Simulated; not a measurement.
# Rb4Cd3PbF12 (Pb on 25 % of the Cd sites, one arrangement): spectral function in the small cell's zone, part 2 of 3

Aim: the bands of Rb4Cd3PbF12 (Pb on 25 % of the Cd sites, one arrangement) unfolded onto the small cell's zone, to see what the second element does to them. Spin–orbit coupling is left out of the bands unless a step names it.

DFT, PBEsol, plane-wave PAW, default files, scalar-relativistic.

So far: Set-up; Relaxation.

The structure was built from a prototype and need not be the compound's stable phase.

## 3. Effective bands

The supercell folds the bands of 4 small cells together. Projecting each state on the small cell's wave vectors undoes that and gives the initial-state part of what angle-resolved photoemission maps, without matrix elements.

input.yaml reads:

```yaml
crystal:
  lattice:
    - [4.4795726388, -4.4795726388, -4.4795726388]
    - [-4.4795726388, 4.4795726388, -4.4795726388]
    - [4.4795726388, 4.4795726388, 4.4795726388]
  atoms:
    - { symbol: Pb, position: [0.5, 0.5, 0.5] }
    - { symbol: Cd, position: [0.0, 0.0, 0.5] }
    - { symbol: Cd, position: [0.0, 0.5, 0.0] }
    - { symbol: Cd, position: [0.5, 0.0, 0.0] }
    - { symbol: Rb, position: [0.5, 0.5, 0.0] }
    - { symbol: Rb, position: [0.0, 0.0, 0.0] }
    - { symbol: Rb, position: [0.0, 0.5, 0.5] }
    - { symbol: Rb, position: [0.5, 0.0, 0.5] }
    - { symbol: F, position: [0.7605386317, 0.7605386317, 0.5] }
    - { symbol: F, position: [0.2394613683, 0.2394613683, 0.5] }
    - { symbol: F, position: [0.25, 0.75, 0.0] }
    - { symbol: F, position: [0.75, 0.25, 0.0] }
    - { symbol: F, position: [0.5, 0.2394613683, 0.2394613683] }
    - { symbol: F, position: [0.0, 0.75, 0.25] }
    - { symbol: F, position: [0.0, 0.25, 0.75] }
    - { symbol: F, position: [0.5, 0.7605386317, 0.7605386317] }
    - { symbol: F, position: [0.2394613683, 0.5, 0.2394613683] }
    - { symbol: F, position: [0.75, 0.0, 0.25] }
    - { symbol: F, position: [0.7605386317, 0.5, 0.7605386317] }
    - { symbol: F, position: [0.25, 0.0, 0.75] }
kpoints:
  mp_grid: { grid: [4, 4, 4] }
scf:
  occupations: { method: fermi_dirac, width: 0.02 }
  n_extra_bands: 19
hamiltonian:
  xc: pbesol
  pseudopotentials: { kind: paw }
output:
  forces: true
  stress: true
  dos:
    projected:
      site_lists:
        Pb1: [0]
        Cd2: [1, 2, 3]
        Rb5: [4, 5, 6, 7]
        F9: [8, 9, 12, 15, 16, 18]
        F11: [10, 11, 13, 14, 17, 19]
    de: 0.05
    e_range: [-30, 12]
    method: { smearing: { sigma: 0.1, scheme: gaussian } }
  eigenstates:
    kpoints:
      - [0.0, 0.0, 0.0]
      - [-0.08333333, 0.08333333, 0.08333333]
      - [-0.16666667, 0.16666667, 0.16666667]
      - [-0.25, 0.25, 0.25]
      - [-0.33333333, 0.33333333, 0.33333333]
      - [-0.41666667, 0.41666667, 0.41666667]
      # [... 32 more points ...]
      - [-0.16666667, -0.16666667, 0.16666667]
      - [-0.08333333, -0.08333333, 0.08333333]
    e_range: [-7.0, 6.0]
    unfold: { supercell_matrix: [[1, -1, -1], [-1, 1, -1], [1, 1, 1]] }
```

The run is started by

```bash
$ dft run input.yaml --threads 4 --pin off --max-ram 14336MiB --backend cpu --events-out ev --progress --plain --runs-dir out
```

Numbers of over 12 decimals in the logs are rounded to 6 here.

Log:

```text
[...]
Crystal: 20 atoms, lattice volume = 359.559 Å³
Basis set: ecut = 420 eV, 7011 PW (Γ), exchange–correlation on 108×108×108 points (8 copies of the dense FFT grid, shifted against one another)
Bands: 116, of which v1, the nominal top of the filled ones, is band 97 counted from 1 (96 counted from 0)
Symmetry: 48 space group operations
[...]
k-points: 8 of 64
[...]
SCF iter   1: F=—  HF=-58795.386093 eV  |F-HF|=—  |Δ(HF+E_count)|=         —  Δρ=1.26e-2  dr2=3.82e-1  ethr=1.77e-3  ⟨swp⟩=6.8  Hψ=3676  notcnv=0  defer=29
[...]
SCF iter   8: F=-58795.283790 eV  HF=-58795.283790 eV  |F-HF|=1.32e-8  |Δ(HF+E_count)|=   2.45e-7  Δρ=1.89e-6  dr2=1.94e-8  ethr=5.15e-11  ⟨swp⟩=13.0  Hψ=4990  notcnv=0
SCF 1 converged in 8 iterations: F = -58795.283790 eV  dr2 = 1.94e-8
[...]
NSCF: frozen V_eff on 40 k-points
SCF converged after 8 iterations
Free energy (F): -58795.283790 eV
[...]
Internal energy: -58795.283790 eV  (E = F + TS)
E sigma→0 (E₀):  -58795.283790 eV
Fermi energy:    6.922806 eV
[...]
--- Forces (eV/Å), atoms counted from 1 ---
  atom   1  Pb     0.00000000    -0.00000000    -0.00000000
  atom   2  Cd     0.00000000    -0.00000000    -0.00000000
  atom   3  Cd     0.00000000     0.00000000    -0.00000000
  atom   4  Cd     0.00000000    -0.00000000    -0.00000000
  atom   5  Rb     0.00000000    -0.00000000    -0.00000000
  atom   6  Rb     0.00000000     0.00000000     0.00000000
  atom   7  Rb     0.00000000     0.00000000     0.00000000
  atom   8  Rb     0.00000000     0.00000000    -0.00000000
  atom   9  F      0.00000000    -0.00000000     0.00123481
  atom  10  F     -0.00000000    -0.00000000    -0.00123481
  atom  11  F      0.00000000    -0.00000000     0.00000000
  atom  12  F     -0.00000000    -0.00000000    -0.00000000
  atom  13  F     -0.00000000     0.00123481     0.00000000
  atom  14  F      0.00000000     0.00000000     0.00000000
  atom  15  F     -0.00000000     0.00000000    -0.00000000
  atom  16  F      0.00000000    -0.00123481     0.00000000
  atom  17  F      0.00123481    -0.00000000    -0.00000000
  atom  18  F     -0.00000000    -0.00000000     0.00000000
  atom  19  F     -0.00123481    -0.00000000     0.00000000
  atom  20  F      0.00000000     0.00000000    -0.00000000
  max |Σ_I F_I| component: 2.17e-18 eV/Å
--- Stress (GPa, compression-positive) ---
        1.017819      -0.000000      -0.000000
        0.000000       1.017819      -0.000000
        0.000000       0.000000       1.017819
  P = ⅓ Tr σ = 1.0178 GPa (10.178 kbar)
--- Band table (eV; the first three rows and the last of 8) ---
  k-point 0: bands = [... 93 lower, 3.7206, 3.7206, 4.1465, 4.2705, 8.6031, 10.8251, 10.8251, 10.8514, ... 15 higher]
  k-point 1: bands = [... 93 lower, 3.4936, 3.5279, 3.9461, 4.4990, 8.5775, 10.2152, 10.2399, 10.5969, ... 15 higher]
  k-point 2: bands = [... 93 lower, 3.0583, 3.1136, 3.6379, 4.6895, 8.6411, 9.7647, 9.9443, 10.3839, ... 15 higher]
  k-point 7: bands = [... 93 lower, 2.9300, 3.9138, 3.9138, 5.3187, 9.7363, 9.7363, 9.9752, 9.9752, ... 15 higher]
```

Run time: 33 s. Hardware: 4 threads of Arm Neoverse V2, shared host; peak memory 1.7 GiB.

The column dr2 measures how far the density is from self-consistency, as an energy; F and HF (Harris–Foulkes) agree once it is small.

This step gave:

| Item | Value |
| --- | --- |
| pressure | 1.018 GPa |
| gap on the k-mesh | 3.259 eV |
| zero of energy | valence-band maximum |
| share of occupied states in no projected shell | 0.0046 of the occupied states in the window |

A(k,E), total over k along the path and E. Zero: valence-band maximum.

Ten even steps from '_' (0.03 eV⁻¹) to '@' (4.97 eV⁻¹), each cell a mean:
```
--==--..____..........====--++==............________....::..
==--..______..____....::--==::....__............__....::____
____......____......____________..::..----..____..::::..__..
____________..----..________________::__....________....::--
______....::..____..________________::::::::......::::::..__
______....________________________..__________......________
____..__________________________..__________________________
....__________________........______________________________
____________________________________________________________
____________________________________________________________
____________________________________________________________
____________________________________________________________
____________________________________________________________
____________________________________________________________
....__________________..........__________________________..
____________..::::..______________..--====--..____::==::::::
............::::..::::..........--==----------....::----::..
@@@@%%####%%##########@@@@@@@@@@%%%%%%%%%%%%@@@@##%%%%@@%%##
####%%@@%%%%%%%%%%%%%%%%########%%%%########%%%%%%####%%@@%%
::::========--------==----::--====::........::====::....::--
--==--------::::::::--==--------..____________..--::______::
++==--::::::::::::::::::==++==::______________..::..____....
```
Columns: k along the path (Å⁻¹) from 0 to 5.30 (not evenly spaced); rows upwards: E (eV) from -5.10 to 7.30.

Peaks of A(k,E) at the labelled points: for each region the eleven nearest the zero at most, each over 6 % of that point's highest, and the highest may be left out; weight and spread sum the levels within three half widths or 0.3 eV, so near peaks share levels. Peaks of the spectral function:

```tsv
point	weight on	E (eV)	A (1/eV)	weight near the peak	rms spread of levels (eV)
Γ	total	-4.84	4.245	2.182	0.094
Γ	total	-4.1	2.735	1.078	0
Γ	total	-3.26	4.181	1.896	0.078
Γ	total	-2.74	8.871	4.183	0.037
Γ	total	-1.06	1.29	0.553	0
Γ	total	3.28	1.124	0.518	0
Γ	total	5.54	0.609	0.241	0.006
Γ	total	6.68	4.592	2.719	0.124
X	total	-4.88	2.268	0.964	0
X	total	-4.2	3.097	1.264	0.009
X	total	-3.46	3.693	3.007	0.179
X	total	-3.2	4.665	5.704	0.302
X	total	-2.88	5.853	4.715	0.208
X	total	0	0.704	0.31	0
X	total	4.44	1.806	1.251	0.119
X	total	4.62	1.705	1.251	0.119
X	total	5.98	1.177	0.527	0
M	total	-4.6	1.621	0.939	0.126
M	total	-4.1	1.775	0.641	0
M	total	-3.3	4.549	3.368	0.174
M	total	-2.94	4.315	4.027	0.222
M	total	-2.76	4.865	4.369	0.258
M	total	-2.46	3.2	2.621	0.152
M	total	-1.6	1.654	0.971	0.202
M	total	-1.16	1.156	1.119	0.233
M	total	3.28	0.37	0.161	0
M	total	5.52	3.363	1.586	0.013
R	total	-4.18	0.637	0.207	0.004
R	total	-3.18	4.766	2.889	0.155
R	total	-2.9	3.666	3.855	0.248
R	total	-2.42	5.577	3.122	0.097
R	total	-1.4	3.959	1.784	0
R	total	4.66	2.682	1.246	0.018
R	total	5.98	3.107	1.419	0
R	total	6.7	1.778	0.772	0
```

Edge weights, by row:

```tsv
state (among the solved points)	E (eV)	k1	k2	k3	weight
valence top	0	0.5	0	0	0.31
valence top	0	0	0.5	0	0.31
valence top	0	0	0	0.5	0.31
valence top	0	0.5	0.5	0.5	0.07
conduction bottom	3.256	0.1	0.1	0.1	0.556
conduction bottom	3.256	0.1	0.6	0.6	0.148
conduction bottom	3.256	0.6	0.1	0.6	0.148
conduction bottom	3.256	0.6	0.6	0.1	0.148
```

The DOS has structure finer than the step of the table below, so its rows give means over 1 eV, whole bins alone (the curve runs from -27.0 to 8.08 eV). Peaks (eV: height): total -21.4: 51.7, -9.3: 89.9, -6.3: 65.6, -2.7: 59.3; F 2p -4.8: 10.9, -4.1: 10.9, -2.7: 55.8; Cd 4d -7.1: 12.5, -6.3: 58.5; Rb 4p -9.3: 87.9; Pb 6s -8.0: 2.12, -6.6: 0.633, -0.6: 1.46.

* holds the states left over by the projection beside any projected weight of its own, shared among the starred shells. DOS against E, zero at the valence-band maximum; means over each step; 7 of 13 lines; values in states/eV/cell:

```tsv
E (eV)	total	F 2p	Cd 4d	Rb 4p	Pb 6s	Cd 5s	Rb 5p*
-26	0.00567	0	0	0	0	9.8e-6	0
-25	7.99	0.00905	3.8e-4	1.5e-4	4.3e-4	0.0103	0
-24	0	0	0	0	0	0	0
-23	0	0	0	0	0	0	0
-22	14.2	0.00327	0.0686	0.00600	0.0571	0.214	0
-21	9.76	0.00206	0.0770	0.00487	0.00126	0.106	0
-20	0	0	0	0	0	0	0
-19	0	0	0	0	0	0	0
-18	0	0	0	0	0	0	0
-17	0	0	0	0	0	0	0
-16	0.00217	0	0	0	0	0	0
-15	10.00	0.0970	0.00323	0.00185	3.1e-6	0.00222	0
-14	0	0	0	0	0	0	0
-13	0	0	0	0	0	0	0
-12	0	0	0	0	0	0	0
-11	0	0	0	0	0	0	0
-10	2.06	0.0384	0.00697	1.99	0.00648	0.00114	2.1e-4
-9	21.9	0.286	0.0568	21.4	0.0229	0.0187	0.00200
-8	2.00	0.807	0.327	0.0525	0.758	0.0221	0.00246
-7	10.8	2.71	7.65	0	0.132	0.0981	0.0320
-6	19.7	2.18	17.0	0	0.0967	0.136	0.125
-5	6.32	4.88	0.488	0	0.0405	0.517	0.0616
-4	10.2	8.86	0.594	0	0.0410	0.117	0.146
-3	42.2	38.9	2.00	0	0.105	0.0902	0.439
-2	10.0	8.48	1.31	0	0.0201	0.0295	0.0518
-1	2.27	1.41	0.284	0	0.425	0.0492	0.0119
0	0.554	0.328	0.0479	0	0.151	0.00732	0.00244
1	0	0	0	0	0	0	0
2	0	0	0	0	0	0	0
3	1.37	0.163	0.00448	0	0.0427	0.492	0.0203
4	2.18	0.286	0.00503	0	0.00997	0.918	0.0499
5	4.59	0.577	0.00797	0	0.0176	1.05	0.245
6	4.52	0.549	0.00727	0	0.0269	0.758	0.421
7	8.60	0.345	0.00165	0	0.0357	0.770	2.79
```

Sums over each group's atoms; a table of it gives point samples, which can step over narrow peaks. The DOS of the group by E, zero at the valence-band maximum; 7 of 12 lines; values in states/eV:

```tsv
E (eV)	F11: F 2p	F9: F 2p	Cd2: Cd 4d	Rb5: Rb 4p	Pb1: Pb 6s	Cd2: Cd 5s	Pb1: Pb 6p
-24	0	0	0	0	0	0	0
-22	0.00359	0.00616	0.156	0.0146	0.123	0.514	0.933
-20	0	0	0	0	0	0	0
-18	0	0	0	0	0	0	0
-16	0	0	0	0	0	0	0
-14	0	0	0	0	0	0	0
-12	0	0	0	0	0	0	0
-10	0	0	0	0	0	0	0
-8	0.00738	1.75	0.676	0.114	1.67	0.0426	0.00471
-6	0.335	0.268	5.86	0	0.104	0.0116	0.00766
-4	2.05	2.55	0.274	0	0.0100	0.0862	0.0468
-2	2.44	1.27	1.15	0	0.00923	0.0355	0.0761
0	0.0292	0.126	0.0253	0	0.0693	0.00234	2.8e-4
2	0	0	0	0	0	0	0
4	0.0994	0.0528	0.00174	0	3.8e-4	0.477	0.229
6	0.0882	0.376	0.00692	0	0.0253	0.548	1.28
8	0.159	0.210	0.00205	0	0.00484	0.417	0.368
```

This run's widths, added to any smearing of the DOS itself: Gaussian 0.1 eV, Lorentzian 0.2 eV plus 0.03 an eV of depth. Table of intensity by binding energy, zero at the valence-band maximum; values in % of the maximum within 13 eV:

```tsv
binding energy (eV)	21.2 eV	60 eV	1253.6 eV	1486.7 eV	9251.7 eV
-1	0.570	0.662	0.306	0.313	0.364
0	1.66	1.76	0.711	0.728	1.48
1	4.36	4.58	1.73	1.75	3.44
2	20.2	21.9	6.85	6.70	3.65
3	89.8	85.9	14.5	13.7	7.01
4	21.1	20.9	4.84	4.72	3.76
5	15.3	16.9	6.60	6.58	6.39
6	13.6	43.8	43.2	43.2	20.2
7	13.7	36.1	33.5	33.5	16.8
8	4.46	7.49	8.18	8.56	13.8
9	-	3.82	28.6	31.4	45.5
10	-	1.66	9.72	10.7	15.5
11	-	0.863	2.19	2.41	3.65
12	-	0.828	1.40	1.57	2.78
13	-	1.20	1.62	1.89	4.00
14	-	3.26	3.87	4.67	11.2
15	-	31.8	35.9	44.0	110
16	-	5.45	6.36	7.73	19.0
17	-	1.45	1.93	2.27	5.18
18	-	0.830	1.39	1.56	3.18
19	-	0.786	1.71	1.84	3.27
20	-	1.33	3.51	3.67	5.67
21	-	6.04	17.3	17.9	24.3
22	-	10.8	31.1	32.1	44.3
23	-	2.02	6.16	6.45	12.0
24	-	0.873	3.93	4.36	16.0
25	-	1.57	13.9	16.1	82.6
26	-	0.613	4.65	5.36	26.4
27	-	-	-	-	-
```

Maxima picked by a test of local sharpness, so broad peaks and shoulders can be missing; peaks within 0.45 eV of a curve's cut are left out. Valence peaks, by row:

```tsv
photon energy (eV)	binding energy (eV)	height (% of the maximum within 13 eV)	main shell	its share (%)
21.2	6.346	29.27	Cd 4d	67.33
21.2	4.796	17.89	F 2p	90.73
21.2	4.146	21.71	F 2p	95.46
21.2	2.746	100	F 2p	98.17
21.2	0.6459	6.303	F 2p	88.94
60	21.55	11.57	F 2s	94.57
60	15.15	36.89	Pb 5d	98.65
60	9.346	6.108	Rb 4p	59.1
60	6.346	100	Cd 4d	91.49
60	4.846	18.66	F 2p	77
60	4.146	21.48	F 2p	85.83
60	2.746	94.3	F 2p	92.57
60	0.6959	6.112	F 2p	81.5
1254	25.2	15.76	Rb 4s	94.7
1254	21.55	33.44	F 2s	96.77
1254	15.15	41.65	Pb 5d	98.4
1254	9.346	62.2	Rb 4p	97.27
1254	6.346	100	Cd 4d	98.37
1254	3.046	14.62	Cd 4d	57.82
1487	25.2	18.3	Rb 4s	95.23
1487	21.55	34.45	F 2s	96.46
1487	15.15	51.08	Pb 5d	98.64
1487	9.346	68.41	Rb 4p	97.45
1487	6.346	100	Cd 4d	98.33
1487	3.046	13.83	Cd 4d	61.14
9252	25.2	94.6	Rb 4s	98.59
9252	21.8	46.45	F 2s	89.4
9252	21.6	46.38	F 2s	90.81
9252	15.15	127.9	Pb 5d	99.22
9252	9.346	100	Rb 4p	97.67
9252	8.096	14.64	Pb 6s	52.02
9252	6.346	44.55	Cd 4d	91.19
9252	3.196	7.499	Cd 4d	44.61
9252	0.6459	8.558	Pb 6s	83.92
```

The intensity, F K has structure finer than the step of the table below, so its rows give means over 1 eV, whole bins alone (the curve runs from -27.0 to 1.38 eV). Peaks (eV: height): -2.8: 99.7.

Shapes are the site's partial DOS without matrix elements, which overweights lines from ligand s bands. The intensity, F K by emission energy less the core level's binding energy, zero at the valence-band maximum; means over each step:

```tsv
emission energy less the core level's binding energy (eV)	intensity, F K (% of the unpolarised maximum)
-26	0.0248
-25	0.0331
-24	0.0266
-23	0.0283
-22	0.0357
-21	0.0371
-20	0.0382
-19	0.0434
-18	0.0511
-17	0.0638
-16	0.110
-15	0.237
-14	0.123
-13	0.128
-12	0.164
-11	0.238
-10	0.583
-9	1.22
-8	2.84
-7	7.15
-6	7.16
-5	13.8
-4	28.6
-3	85.7
-2	30.2
-1	6.18
0	2.14
```

Window up to 8.1 eV. Shell moments, by row:

```tsv
element	shell	occupied states an atom	centre of occupied part (eV)	rms width of occupied part (eV)	centre up to the window's top (eV)	rms width up to the window's top (eV)
Cd	5s	0.4729	-8.854	7.308	1.662	7.246
Cd	5p*	0.1223	-3.749	2.425	6.595	2.907
Cd	4d	9.984	-6.014	1.802	-6.004	1.832
F	2s	1.936	-21.38	2.294	-20.61	4.948
F	2p	5.745	-3.438	1.471	-3.173	2.113
Pb	6s	1.857	-5.518	4.445	-4.779	5.09
Pb	6p	1.026	-9.985	8.214	2.518	7.046
Pb	5d	9.997	-15.1	1.248	-15.09	1.273
Rb	4s	1.966	-25.19	0.07254	-25.19	0.07254
Rb	5s	0.2393	-11.66	9.323	3.405	7.749
Rb	4p	5.869	-9.338	0.2971	-9.338	0.2971
Rb	5p*	0.2185	-3.846	1.455	6.061	3.612
```

The broadened DOS, unweighted empty DOS by E, zero at the valence-band maximum; read off at these points:

E (eV), broadened DOS, unweighted empty DOS (states/eV/cell) and a bar:
```
    -0.97        0.0 
    -0.77        0.0 
    -0.47        0.0 
    -0.27        0.0 
    -0.07        0.0 
     0.03        0.0 
     0.13        0.0 
     0.43        0.0 
     0.63        0.0 
     0.83        0.0 
     1.03        0.0 
     1.33        0.0 
     1.53        0.0 
     1.73        0.0 
     2.03        0.0 
     2.23        0.0 
     2.43        0.0 
     2.63        0.0 
     2.93        0.5 #
     3.13        1.6 #####
     3.33        2.8 ########
     3.43        2.9 #########
     3.53        2.7 ########
     3.83        1.8 #####
     4.03        2.1 ######
     4.23        2.8 ########
     4.43        3.4 ##########
     4.73        4.6 ##############
     4.93        5.1 ###############
     5.13        4.7 ##############
     5.43        4.4 #############
     5.63        4.8 ##############
     5.83        4.6 ##############
     6.03        4.4 #############
     6.33        4.4 #############
     6.53        4.9 ###############
     6.73        6.9 ####################
     6.93        9.3 ###########################
     7.23        9.9 #############################
     7.43       10.2 ##############################
```

The spectra weight each projected shell by its atomic cross section (Dirac–Hartree–Slater) and angular factor, for linear light with the analyser at 10° from the polarisation. Broadening, on top of any smearing of the DOS itself: a Gaussian of 0.1 eV and a Lorentzian of 0.2 eV plus 0.03 times the binding energy (full widths), Fermi edge at 300 K. Curves are cut 10 eV under the photon energy, above any shell that the free atom's threshold puts out of reach, or at the lower edge of the window: 8.3 eV at 21.2 eV, 27 eV at 60 eV, 27 eV at 1253.6 eV, 27 eV at 1486.7 eV and 27 eV at 9251.7 eV. A star in tables and legends marks shells that hold the states left over by the projection (0.5 % of the filled ones), a stand-in for orbitals that the files don't project on. Dipole terms alone, which is rough above 3 keV; no background, satellites or final-state effects.

How the area divides among the shells (%):

```tsv
shell	21.2 eV	60 eV	1253.6 eV	1486.7 eV	9251.7 eV
Cd 4d	11.6	32.9	37.5	35.2	9.3
F 2s	0.0	6.4	19.9	19.2	15.6
F 2p	86.9	47.0	3.6	2.8	0.3
Pb 6s	0.5	0.0	0.4	0.5	3.1
Pb 5d	0.0	12.1	14.4	16.7	26.9
Rb 4s	0.0	0.6	7.0	7.6	26.2
Rb 4p	0.0	0.9	16.8	17.4	16.3
```

States with weight above 0.08 nearest the zero at Γ of the zone, within the window kept, -5.4 to 7.3 eV (levels that the program groups as degenerate share a row):

```tsv
E (eV)	weight, total
-4.59	0.35
-4.10	1.08
-3.40	0.11
-3.30	1.03
-3.19	0.71
-2.75	1.92
-2.70	2.21
-1.60	0.09
-1.05	0.55
3.28	0.52
```

States with weight above 0.08 nearest the zero at X of the zone, within the window kept, -5.4 to 7.3 eV (levels that the program groups as degenerate share a row):

```tsv
E (eV)	weight, total
-3.60	0.99
-3.44	0.65
-3.21	0.99
-3.18	0.39
-2.91	0.99
-2.89	0.70
-2.75	1.00
-2.59	0.64
-2.39	0.32
0.00	0.31
```

States with weight above 0.08 nearest the zero at M of the zone, within the window kept, -5.4 to 7.3 eV (levels that the program groups as degenerate share a row):

```tsv
E (eV)	weight, total
-3.19	0.76
-2.96	0.98
-2.75	0.36
-2.74	1.00
-2.70	0.26
-2.42	1.00
-1.60	0.64
-1.17	0.33
-1.05	0.15
3.28	0.16
```

States with weight above 0.08 nearest the zero at R of the zone, within the window kept, -5.4 to 7.3 eV (levels that the program groups as degenerate share a row):

```tsv
E (eV)	weight, total
-4.89	0.11
-4.18	0.20
-3.18	1.83
-2.89	0.89
-2.59	1.07
-2.39	2.05
-1.41	1.78
4.66	1.24
5.99	1.42
6.71	0.77
```

The largest force component on a free atom is 0.001 eV/Å, so the atoms are at rest for these settings too.

[end of part 2 of 3]

[Logs are printed without paths, hosts, clocks, repeated set-up lines and the standing remarks that a program may print on its own settings, such as how far it seeks lower states.]

[Hosts, paths, dates, database ids (printed as entryN), source tags and the programs' standing remarks are cut or masked in the printed files.]

[Maps of the electrostatic potential energy from the program leave out the sawtooth potential of an applied field or a dipole correction, so their vacuum need not be flat; work functions include it.]
